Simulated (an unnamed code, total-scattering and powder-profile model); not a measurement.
# Reading a pair distribution function

The sample is crystalline Mg3FeS4. Simulated PDF in the usual small-box form: Gaussian pair peaks weighted by bi bj/⟨b⟩² (atomic numbers for X-rays), the baseline −4πρ₀r, resolution damping and a Fourier cut at Qmax. Settings: X-ray weights (bi = Z), Uiso Fe 0.0059, S 0.0071, Mg 0.008 Å², Qmax 30 Å⁻¹, Qdamp 0.04 Å⁻¹, Qbroad 0.02 Å⁻¹, δ₂ 2.5 Å², r up to 10.0 Å.

r in Å, G in Å⁻²: 0.90 -0.5, 1.00 -0.6, 1.10 -0.6, 1.20 -0.7, 1.30 -0.8, 1.40 -0.8, 1.50 -0.9, 1.60 -0.9, 1.70 -1.0, 1.80 -1.0, 1.90 -1.1, 2.00 -1.1, 2.10 -1.1, 2.20 0.3, 2.30 3.3, 2.40 4.2, 2.50 2.1, 2.60 -0.5, 2.70 -1.5, 2.80 -1.6, 2.90 -1.7, 3.00 -1.7, 3.10 -1.8, 3.20 -1.8, 3.30 -1.9, 3.40 -2.0, 3.50 -2.0, 3.60 -1.6, 3.70 -0.2, 3.80 3.0, 3.90 6.2, 4.00 5.4, 4.10 1.6, 4.20 -1.1, 4.30 -1.9, 4.40 -0.8, 4.50 2.6, 4.60 5.6, 4.70 3.9, 4.80 0.0, 4.90 -2.2, 5.00 -2.8, 5.10 -2.9, 5.20 -2.9, 5.30 -2.8, 5.40 -1.7, 5.50 0.3, 5.60 0.6, 5.70 -1.2, 5.80 -2.2, 5.90 -1.1, 6.00 1.3, 6.10 2.5, 6.20 0.5, 6.30 -2.2, 6.40 -3.4, 6.50 -3.2, 6.60 -1.3, 6.70 3.1, 6.80 6.6, 6.90 4.8, 7.00 1.3, 7.10 1.2, 7.20 2.3, 7.30 1.1, 7.40 -1.5, 7.50 -3.4, 7.60 -3.7, 7.70 -2.4, 7.80 0.2, 7.90 1.1, 8.00 0.3, 8.10 1.8, 8.20 4.1, 8.30 2.4, 8.40 -1.2, 8.50 -2.9, 8.60 -1.8, 8.70 0.8, 8.80 2.2, 8.90 1.3, 9.00 0.0, 9.10 -0.5, 9.20 -1.6, 9.30 -3.5, 9.40 -4.4, 9.50 -3.7, 9.60 -2.2, 9.70 -1.2, 9.80 0.0, 9.90 1.4, 10.00 0.5

Q: Which pairs make the first peaks, at what distances and how many?

| maximum (Å) | G (Å⁻²) | heaviest pairs near it |
| --- | --- | --- |
| 2.38 | 4.3 | S–Mg 2.444 Å, 3 per S on average; Fe–S 2.312 Å, 4 per Fe on average |
| 3.93 | 6.5 | Fe–Mg 3.935 Å, 12 per Fe on average; S–S 3.938 Å, 6 per S on average; Mg–Mg 3.935 Å, 8 per Mg on average |

Weights bi bj/⟨b⟩² an atom pair: Fe–Fe 2.73, Fe–S 1.68, Fe–Mg 1.26, S–S 1.03, S–Mg 0.77, Mg–Mg 0.58.

Below the shortest distance G follows −4πρ₀r with ρ₀ = 0.0464 Å⁻³, a slope of -0.584 Å⁻³. The cut at Qmax adds ripples of period 2π/Qmax = 0.21 Å.

The structure:

Space group P-43m (no. 215), a = 5.5643 Å.

| site | atom | x | y | z |
| --- | --- | --- | --- | --- |
| 1a | Fe | 0 | 0 | 0 |
| 4e | S | 0.2399 | 0.2399 | 0.2399 |
| 3c | Mg | 0 | 1/2 | 1/2 |

The structure is made up (other elements in a known structure type) and was relaxed with DFT (PBEsol) in that symmetry; it need not be stable.

Cost of the run (unnamed code, cell relaxation, PBEsol, spin-polarised, Mg3FeS4, 8 atoms, k-mesh 5×5×5, cutoff 420 eV): 26 s of wall time on 4 threads of Arm Neoverse V1, shared host.

[A formula made up here can match a known compound.]
